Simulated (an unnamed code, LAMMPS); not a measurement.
# How settings change the result for 33Li2O-67Al2O3 (mol %) with crystalline order left by the classical run (65 atoms), part 3 of 4

Aim: see how far forces, energy, pressure and gap of 33Li2O-67Al2O3 (mol %) with crystalline order left by the classical run (65 atoms) move when the settings change, and what each change costs. A setting counts as converged where the r.m.s. difference of forces stays under 1 % of the r.m.s. force.

unnamed code; Kohn-Sham DFT, PBE, PAW (set soft_2), plane waves.

The cell: 10 Li, 20 Al and 35 O. The quench rate of 50 K/ps is many orders above laboratory rates. The starting topology of bonds comes from the classical model. Sampling is at Γ alone, for a cell whose shortest periodic width is 8 Å.

So far. Step 6 (RPW86 exchange with PBE correlation+rVV10): Forces differ from the reference by 39 meV/Å r.m.s., 4.7 % of their size; the pressure by +0.62 GPa and the gap by -0.35 eV. Step 7 (Functional revPBE): Forces differ from the reference by 31 meV/Å r.m.s., 3.8 % of their size; the pressure by +3.7 GPa and the gap by +0.17 eV.

## (8) Support functions low

The cell is solved in localised support functions.

This step: Kohn-Sham DFT, PBE, PAW (set soft_2), localised support functions (low) (unnamed code).

input.yaml reads:

```yaml
crystal:
  lattice:
    - [8.27426, 0.0, 0.0]
    - [0.0, 8.27426, 0.0]
    - [0.0, 0.0, 8.27426]
  atoms:
    [... the 65 atom lines of step 3 ...]
kpoints:
  mp_grid: { grid: [1, 1, 1] }
hamiltonian:
  xc: pbe
scf:
  occupations: { method: gaussian, width: 0.025 }
  eigensolver: { kind: { support_functions: { accuracy: low } } }
  max_iter: 150
output:
  forces: true
  stress: true
  populations: true
  dos:
    method: { smearing: { sigma: 0.15 } }
    de: 0.1
    projected: { site_lists: { Al: [Al], Li: [Li], O: [O] } }
  eigenvalues: true
```

Run with:

```bash
dft run input.yaml --threads 4 --pin off --max-ram 8192MiB --backend cpu --events-out ev --progress --plain --runs-dir out
```

Numbers of over 12 decimals in the logs are rounded to 6 here.

What it wrote:

```text
[...]
Crystal: 65 atoms, lattice volume = 566.484 Å³
Basis set: ecut = 420 eV, 11067 PW (Γ), exchange–correlation on 120×120×120 points (8 copies of the dense FFT grid, shifted against one another)
Bands: 180, of which v1, the nominal top of the filled ones, is band 150 counted from 1 (149 counted from 0)
Symmetry: 1 space group operations
k-points: 1
[...]
SCF iter   1: F=—  HF=-32739.293174 eV  |F-HF|=—  |Δ(HF+E_count)|=         —  Δρ=1.28e-1  dr2=9.31e1  ethr=1.00e-1
[...]
SCF iter  10: F=—  HF=-32743.013550 eV  |F-HF|=—  |Δ(HF+E_count)|=   1.23e-3  Δρ=8.28e-5  dr2=2.55e-5  ethr=5.92e-8  κ⁻¹=1.4e-6(r=7)
SCF iter  11: F=-32743.015283 eV  HF=-32743.015284 eV  |F-HF|=1.01e-6  |Δ(HF+E_count)|=   1.73e-3  Δρ=3.13e-5  dr2=4.29e-6  ethr=8.49e-9
SCF 1 converged in 11 iterations: F = -32743.021309 eV  dr2 = 4.29e-6
[...]
SCF converged after 11 iterations
[...]
Free energy (F): -32743.021309 eV
[...]
Internal energy: -32743.021309 eV  (E = F + TS)
E sigma→0 (E₀):  -32743.021309 eV
Fermi energy:    9.013248 eV
[...]
Σ components = -32743.021309   (vs F -32743.021309, Δ=0.00e0)
--- Forces (eV/Å), atoms counted from 1 ---
  atom   1  Li     0.53972566    -0.05200220    -0.51949616
  atom   2  Li     0.06104464     0.38437664     0.12391013
  atom   3  Li    -0.71847001    -0.23730687     0.86918744
  atom   4  Li    -0.52312589    -0.45697147     0.31072330
[...]
atom  65  O      0.27100920     0.06801881     0.23345982
  max |Σ_I F_I| component: 2.13e-3 eV/Å
--- Stress (GPa, compression-positive) ---
        0.213846       1.313365       1.995663
        1.313358      10.295915      -1.245468
        1.995672      -1.245470      11.250755
  P = ⅓ Tr σ = 7.2535 GPa (72.535 kbar)
--- Band table (eV) ---
[...]
--- Löwdin populations: 65 sites ---
  site symbol       q [e]
     0     Li      2.1702
     1     Li      2.1788
     2     Li      2.1706
[...]
64      O      6.8501
  spilling = 0.008748 (of n_electrons = 300.000000)
[...]
```

Elapsed: 3.3 min, on 4 threads of Arm Neoverse N1, shared host; peak memory 1.7 GiB; 9 min of CPU time.

Keys that differ from the reference: support_functions.accuracy = "low" and scf.max_iter = 150.

Forces differ from the reference by 0.82 meV/Å r.m.s., 0.099 % of their size, well within a tolerance of 1 %; the energy by -4.1 meV/atom and the pressure by -0.027 GPa. It took 3.3 min and 11 cycles; the reference's time can't be set against it, since the two runs asked for unlike analyses.

## (9) Cutoff 350 eV

The basis is cut, and this run measures the price in accuracy. It goes from 420 to 350 eV.

This step: Kohn-Sham DFT, PBE, PAW (set soft_2), plane waves (unnamed code).

input.yaml, the sections that differ from step 8:

```yaml
scf:
  occupations: { method: gaussian, width: 0.025 }
output:
  forces: true
  stress: true
  populations: true
  dos:
    method: { smearing: { sigma: 0.1 } }
    de: 0.1
    projected: { site_lists: { Al: [Al], Li: [Li], O: [O] } }
  eigenvalues: true
basis:
  ecutwfc: "350 eV"
# crystal, kpoints, hamiltonian: as in step 8
```

What it wrote:

```text
Warning: basis.ecutwfc = 350 eV is below the records' recommended 420 eV, and the density's cutoff is lower with it unless basis.ecutrho_ratio is high enough to keep the records' density cutoff: compare with a run at a higher cutoff
[...]
Crystal: 65 atoms, lattice volume = 566.484 Å³
Basis set: ecut = 350 eV, 8385 PW (Γ), exchange–correlation on 108×108×108 points (8 copies of the dense FFT grid, shifted against one another)
Bands: 215, of which v1, the nominal top of the filled ones, is band 150 counted from 1 (149 counted from 0)
Symmetry: 1 space group operations
[...]
k-points: 1
[...]
SCF iter   1: F=—  HF=-32739.451572 eV  |F-HF|=—  |Δ(HF+E_count)|=         —  Δρ=6.25e-3  dr2=6.59e-2  ethr=1.77e-3  ⟨swp⟩=6.0  Hψ=961  notcnv=0  defer=47
[...]
SCF iter   8: F=—  HF=-32739.485585 eV  |F-HF|=—  |Δ(HF+E_count)|=   1.04e-6  Δρ=8.97e-6  dr2=3.50e-7  ethr=6.88e-10  ⟨swp⟩=2.0  Hψ=289  notcnv=0  defer=61
SCF iter   9: F=-32739.485585 eV  HF=-32739.485585 eV  |F-HF|=1.69e-8  |Δ(HF+E_count)|=   1.42e-8  Δρ=1.96e-6  dr2=1.96e-8  ethr=3.33e-11  ⟨swp⟩=19.0  Hψ=1365  notcnv=0
SCF 1 converged in 9 iterations: F = -32739.485585 eV  dr2 = 1.96e-8
[...]
SCF converged after 9 iterations
Free energy (F): -32739.485585 eV
[...]
Internal energy: -32739.485585 eV  (E = F + TS)
E sigma→0 (E₀):  -32739.485585 eV
Fermi energy:    9.010140 eV
[...]
Σ components = -32739.485585   (vs F -32739.485585, Δ=0.00e0)
--- Forces (eV/Å), atoms counted from 1 ---
  atom   1  Li     0.53688916    -0.05166068    -0.51989378
  atom   2  Li     0.06249248     0.38357404     0.12350206
  atom   3  Li    -0.71582052    -0.23898270     0.86833573
  atom   4  Li    -0.52672426    -0.45249472     0.31145787
[...]
atom  65  O      0.28184900     0.01956223     0.22811172
  max |Σ_I F_I| component: 3.27e-4 eV/Å
--- Stress (GPa, compression-positive) ---
        0.170757       1.324322       1.975654
        1.324315      10.091139      -1.233474
        1.975662      -1.233477      11.098770
  P = ⅓ Tr σ = 7.1202 GPa (71.202 kbar)
--- Band table (eV) ---
[...]
--- Löwdin populations: 65 sites ---
  site symbol       q [e]
     0     Li      2.1691
     1     Li      2.1775
     2     Li      2.1696
[...]
64      O      6.8563
  spilling = 0.008428 (of n_electrons = 300.000000)
```

It took 7.7 s on 4 threads; peak memory 0.58 GiB.

The program notes that the cutoff lies under the one recommended for these potentials.

Forces differ from the reference by 13 meV/Å r.m.s., 1.6 % of their size, over a tolerance of 1 %; the energy by +50 meV/atom, the pressure by -0.16 GPa and the gap by -0.0097 eV.

## (10) Norm-conserving potentials (1240 eV)

Another set of potentials is tried, to see how much of the result hangs on them. Both sets freeze the same number of core electrons. Besides, the cutoff goes from 420 to 1240 eV.

This step: Kohn-Sham DFT, PBE, norm-conserving pseudopotentials, plane waves (unnamed code).

input.yaml, the sections that differ from step 9:

```yaml
hamiltonian:
  xc: pbe
  pseudopotentials: { kind: nc }
output:
  forces: true
  stress: true
  populations: intrinsic
  dos:
    method: { smearing: { sigma: 0.08 } }
    de: 0.1
    projected: { site_lists: { Al: [Al], Li: [Li], O: [O] } }
  eigenvalues: true
# crystal, kpoints, scf: as in step 9
# basis: removed
```

What it wrote:

```text
[...]
Crystal: 65 atoms, lattice volume = 566.484 Å³
Basis set: ecut = 1240 eV, 56115 PW (Γ), exchange–correlation on 192×192×192 points (8 copies of the dense FFT grid, shifted against one another)
Bands: 215, of which v1, the nominal top of the filled ones, is band 150 counted from 1 (149 counted from 0)
Symmetry: 1 space group operations
[...]
k-points: 1
[...]
SCF iter   1: F=—  HF=-21675.151449 eV  |F-HF|=—  |Δ(HF+E_count)|=         —  Δρ=1.24e-1  dr2=8.66e1  ethr=3.10e-3  ⟨swp⟩=6.0  Hψ=931  notcnv=0  defer=48
[...]
SCF iter  10: F=—  HF=-21648.546851 eV  |F-HF|=—  |Δ(HF+E_count)|=   6.24e-6  Δρ=2.61e-5  dr2=2.72e-6  ethr=1.52e-9  ⟨swp⟩=2.0  Hψ=304  notcnv=0  defer=61
SCF iter  11: F=-21648.546851 eV  HF=-21648.546850 eV  |F-HF|=8.85e-8  |Δ(HF+E_count)|=   9.77e-8  Δρ=3.91e-6  dr2=8.11e-8  ethr=3.33e-11  ⟨swp⟩=18.0  Hψ=1861  notcnv=0
SCF 1 converged in 11 iterations: F = -21648.546851 eV  dr2 = 8.11e-8
SCF converged after 11 iterations
Free energy (F): -21648.546851 eV
[...]
Internal energy: -21648.546851 eV  (E = F + TS)
E sigma→0 (E₀):  -21648.546851 eV
Fermi energy:    8.955250 eV
[...]
Σ components = -21648.546851   (vs F -21648.546851, Δ=0.00e0)
--- Forces (eV/Å), atoms counted from 1 ---
  atom   1  Li     0.54760084    -0.04795542    -0.52307585
  atom   2  Li     0.06155484     0.38909442     0.11853663
  atom   3  Li    -0.72261717    -0.24207759     0.87738640
  atom   4  Li    -0.52355288    -0.45518830     0.30951184
[...]
atom  65  O      0.26619625     0.07109931     0.23430790
  max |Σ_I F_I| component: 1.16e-4 eV/Å
--- Stress (GPa, compression-positive) ---
        0.008655       1.322452       1.988260
        1.322452      10.155871      -1.258919
        1.988260      -1.258919      11.147019
  P = ⅓ Tr σ = 7.1038 GPa (71.038 kbar)
--- Band table (eV) ---
[...]
--- intrinsic populations: 65 sites ---
  site symbol       q [e]
     0     Li      2.1913
     1     Li      2.1963
     2     Li      2.1873
[...]
64      O      6.9061
  spilling = 0.000000 (of n_electrons = 300.000000)
```

It took 35 s on 4 threads; peak memory 2 GiB; 2.2 min of CPU time.

Forces differ from the reference by 11 meV/Å r.m.s., 1.3 % of their size; the pressure by -0.18 GPa. It took 35 s and 11 cycles; the reference's time can't be set against it, since the two runs asked for unlike analyses.

## (11) Functional PBEsol

PBEsol restores the gradient expansion of exchange for slowly varying densities and usually gives shorter bonds in solids than PBE.

This step: Kohn-Sham DFT, PBEsol, PAW (set soft_2), plane waves (unnamed code).

input.yaml, the sections that differ from step 10:

```yaml
hamiltonian:
  xc: pbesol
output:
  forces: true
  stress: true
  populations: true
  dos:
    method: { smearing: { sigma: 0.1 } }
    de: 0.1
    projected: { site_lists: { Al: [Al], Li: [Li], O: [O] } }
  eigenvalues: true
# crystal, kpoints, scf: as in step 10
```

What it wrote:

```text
[...]
Crystal: 65 atoms, lattice volume = 566.484 Å³
Basis set: ecut = 420 eV, 11067 PW (Γ), exchange–correlation on 120×120×120 points (8 copies of the dense FFT grid, shifted against one another)
Bands: 215, of which v1, the nominal top of the filled ones, is band 150 counted from 1 (149 counted from 0)
Symmetry: 1 space group operations
[...]
k-points: 1
[...]
SCF iter   1: F=—  HF=-32238.948976 eV  |F-HF|=—  |Δ(HF+E_count)|=         —  Δρ=1.30e-2  dr2=7.20e-1  ethr=1.77e-3  ⟨swp⟩=6.0  Hψ=970  notcnv=0  defer=48
[...]
SCF iter   8: F=—  HF=-32238.728847 eV  |F-HF|=—  |Δ(HF+E_count)|=   4.90e-7  Δρ=6.99e-6  dr2=2.91e-7  ethr=2.05e-9  ⟨swp⟩=2.0  Hψ=290  notcnv=0  defer=61
SCF iter   9: F=-32238.728847 eV  HF=-32238.728847 eV  |F-HF|=3.63e-8  |Δ(HF+E_count)|=   3.01e-7  Δρ=3.96e-6  dr2=7.05e-8  ethr=3.33e-11  ⟨swp⟩=19.0  Hψ=1376  notcnv=0
SCF 1 converged in 9 iterations: F = -32238.728847 eV  dr2 = 7.05e-8
[...]
SCF converged after 9 iterations
Free energy (F): -32238.728847 eV
[...]
Internal energy: -32238.728847 eV  (E = F + TS)
E sigma→0 (E₀):  -32238.728847 eV
Fermi energy:    8.838516 eV
[...]
Σ components = -32238.728847   (vs F -32238.728847, Δ=0.00e0)
--- Forces (eV/Å), atoms counted from 1 ---
  atom   1  Li     0.54161375    -0.05429963    -0.50675348
  atom   2  Li     0.06095743     0.38459555     0.12793894
  atom   3  Li    -0.72821045    -0.23929732     0.85758454
  atom   4  Li    -0.51526038    -0.46557960     0.32164252
[...]
atom  65  O      0.28728879    -0.03962848     0.23568583
  max |Σ_I F_I| component: 7.89e-5 eV/Å
--- Stress (GPa, compression-positive) ---
       -4.348464       1.288687       2.025342
        1.288681       5.703697      -1.220158
        2.025348      -1.220160       6.626592
  P = ⅓ Tr σ = 2.6606 GPa (26.606 kbar)
--- Band table (eV) ---
[...]
--- Löwdin populations: 65 sites ---
  site symbol       q [e]
     0     Li      2.1750
     1     Li      2.1836
     2     Li      2.1749
[...]
64      O      6.8317
  spilling = 0.008998 (of n_electrons = 300.000000)
```

It took 22 s on 4 threads; peak memory 0.69 GiB; 32 s of CPU time.

Forces differ from the reference by 40 meV/Å r.m.s., 4.8 % of their size; the pressure by -4.6 GPa and the gap by -0.11 eV. It took 22 s and 9 cycles; the reference's time can't be set against it, since the two runs asked for unlike analyses.

## (12) A run with a doubtful setting

A doubtful change is made on purpose, to see how the program answers.

This step: Kohn-Sham DFT, PBE, PAW (set soft_2), localised support functions (medium) (unnamed code).

input.yaml, the sections that differ from step 11:

```yaml
hamiltonian:
  xc: pbe
scf:
  occupations: { method: gaussian, width: 0.025 }
  eigensolver: { kind: { support_functions: { accuracy: medium, radius: 1.5 } } }
  max_iter: 50
output:
  forces: true
# crystal, kpoints: as in step 11
```

What it wrote:

```text
Warning: scf.eigensolver.kind.support_functions: disabling space-group detection — the functions' gradient is summed over unrotated k-points, so no spatial operation reduces the k-mesh or symmetrises the density; time reversal is kept, so that k and −k are solved as one point where they differ and the mesh holds both, and exact exchange and, on two spinor components, a DFT+U term hold to it where the run has them: [...]
Warning: basis.ecutwfc = 464 eV, auto-derived: no grid that the accuracy of the support functions lays serves the files at the lower one that their records recommend; a deck with other species or settings can derive another value
settings of this run that can trade accuracy for cost: scf.eigensolver.kind.support_functions [...]
Engine: dft, aarch64-unknown-linux-gnu
Pseudopotentials: kind: paw
Pseudopotential: Li, paw, valence charge 3, recommended cutoff 420 eV (normal), Li.paw
Pseudopotential: Al, paw, valence charge 3, recommended cutoff 420 eV (normal), Al.paw
Pseudopotential: O, paw, valence charge 6, recommended cutoff 420 eV (normal), O.paw
[... 5 lines on functional and potentials left out ...]
Error: SCF: the radius of support functions is under 3.13 Å, the least for these sites at the functions' level (scf.eigensolver.kind.support_functions.accuracy). Use scf.eigensolver.kind: auto, or type scf.eigensolver.kind.support_functions.radius at least as long, [...]
```

Run time: 23 s. Hardware: 4 threads; peak memory 0.2 GiB.

The program refuses radii under 3.13 Å for these atoms at this level.

## (13) Changed: scf.lower_state_search = "off" and total_charge = 1

Changed here: scf.lower_state_search = "off" and total_charge = 1.

This step: Kohn-Sham DFT, PBE, PAW (set soft_2), plane waves (unnamed code).

input.yaml, the sections that differ from step 12:

```yaml
scf:
  occupations: { method: gaussian, width: 0.025 }
  lower_state_search: "off"
output:
  forces: true
  stress: true
  populations: true
  dos:
    method: { smearing: { sigma: 0.1 } }
    de: 0.1
    projected: { site_lists: { Al: [Al], Li: [Li], O: [O] } }
  eigenvalues: true
total_charge: 1
# crystal, kpoints, hamiltonian: as in step 12
```

What it wrote:

```text
[...]
Crystal: 65 atoms, lattice volume = 566.484 Å³
Basis set: ecut = 420 eV, 11067 PW (Γ), exchange–correlation on 120×120×120 points (8 copies of the dense FFT grid, shifted against one another)
Bands: 215, of which v1, the nominal top of the filled ones, is band 150 counted from 1 (149 counted from 0)
Symmetry: 1 space group operations
[...]
k-points: 1
[...]
SCF iter   1: F=—  HF=-32749.657156 eV  |F-HF|=—  |Δ(HF+E_count)|=         —  Δρ=1.31e-2  dr2=1.06e0  ethr=1.77e-3  ⟨swp⟩=6.0  Hψ=964  notcnv=0  defer=47
[...]
SCF iter  22: F=—  HF=-32749.461032 eV  |F-HF|=—  |Δ(HF+E_count)|=   4.20e-8  Δρ=5.80e-6  dr2=2.22e-7  ethr=1.68e-10  ⟨swp⟩=2.0  Hψ=259  notcnv=0  defer=61
SCF iter  23: F=-32749.461032 eV  HF=-32749.461032 eV  |F-HF|=8.23e-8  |Δ(HF+E_count)|=   2.05e-8  Δρ=3.73e-6  dr2=9.72e-8  ethr=3.34e-11  ⟨swp⟩=17.0  Hψ=1375  notcnv=0
SCF 1 converged in 23 iterations: F = -32749.461032 eV  dr2 = 9.72e-8
[...]
SCF converged after 23 iterations
Free energy (F): -32749.461032 eV
[...]
Internal energy: -32749.446927 eV  (E = F + TS)
E sigma→0 (E₀):  -32749.453980 eV
Entropy (-TS):   -0.014105 eV (-0.217 meV/atom)
Fermi energy:    6.569529 eV
[...]
Σ components = -32749.461032   (vs F -32749.461032, Δ=0.00e0)
--- Forces (eV/Å), atoms counted from 1 ---
  atom   1  Li     0.47703493    -0.03415811    -0.52111604
  atom   2  Li     0.11128967     0.35267590     0.12034347
  atom   3  Li    -0.55620031    -0.17172463     0.74689174
  atom   4  Li    -0.40555118    -0.50160468     0.23493894
[...]
atom  65  O      0.36321651     0.04431841     0.26374593
  max |Σ_I F_I| component: 9.72e-5 eV/Å
--- Stress (GPa, compression-positive) ---
        2.532086       1.443675       1.700097
        1.443668      12.204578      -1.151469
        1.700105      -1.151473      12.807966
  P = ⅓ Tr σ = 9.1815 GPa (91.815 kbar)
--- Band table (eV) ---
[...]
--- Löwdin populations: 65 sites ---
  site symbol       q [e]
     0     Li      2.1680
     1     Li      2.1765
     2     Li      2.1676
[...]
64      O      6.8366
  spilling = 0.008513 (of n_electrons = 299.000000)
```

The job ended after 43 s (4 threads; peak memory 0.69 GiB; 53 s of CPU time).

Forces differ from the reference by 127 meV/Å r.m.s., 15 % of their size. It took 43 s and 23 cycles; the reference's time can't be set against it, since the two runs asked for unlike analyses.

## (14) All settings compared

Differences are against the plane-wave reference (Kohn-Sham DFT, PBE, PAW (set soft_2), plane waves), whose r.m.s. force component is 0.830 eV/Å. Energies are set beside the reference only for runs with its functional, potentials and electron count. The program adds a Pulay correction for the finite basis to its stress, so pressure follows the cutoff otherwise than in a code without one. Times are for 4 threads of Arm Neoverse N1, shared host. The reference's time includes grids, which some other runs skip.

```tsv
run	Δ force, r.m.s. (meV/Å)	share of r.m.s. force (%)	Δ energy (meV/atom)	Δ pressure (GPa)	Δ gap (eV)	cycles	time	host memory (GiB)
reference	-	-	-	-	-	9	12 s	0.68
functional HSE06	92.7	11.2	-	-6.87	1.69	14	2.7 min	1.3
support functions high	0.753	0.0907	-4.16	-0.0306	7.0e-4	22	18 min	6.8
rPW86 exchange with PBE correlation+rVV10	39.0	4.70	-	0.624	-0.350	8	15 s	0.87
functional revPBE	31.1	3.75	-	3.66	0.175	9	8.6 s	0.69
support functions low	0.82	0.0989	-4.06	-0.0273	-8.0e-4	11	3.3 min	1.7
cutoff 350 eV	13.1	1.58	50.3	-0.161	-0.0097	9	7.7 s	0.58
norm-conserving potentials (1240 eV)	10.9	1.32	-	-0.177	-0.0018	11	35 s	2.0
functional PBEsol	39.7	4.78	-	-4.62	-0.112	9	22 s	0.69
scf.lower_state_search = "off" and total_charge = 1	127	15.4	-	-	-	23	43 s	0.69
```

(Continued in part 4 of 4.)

[Logs are printed without paths, hosts, clocks, repeated set-up lines and the standing remarks that a program may print on its own settings, such as how far it seeks lower states.]

[Hosts, paths, dates, database ids (printed as entryN), source tags and the programs' standing remarks are cut or masked in the printed files.]
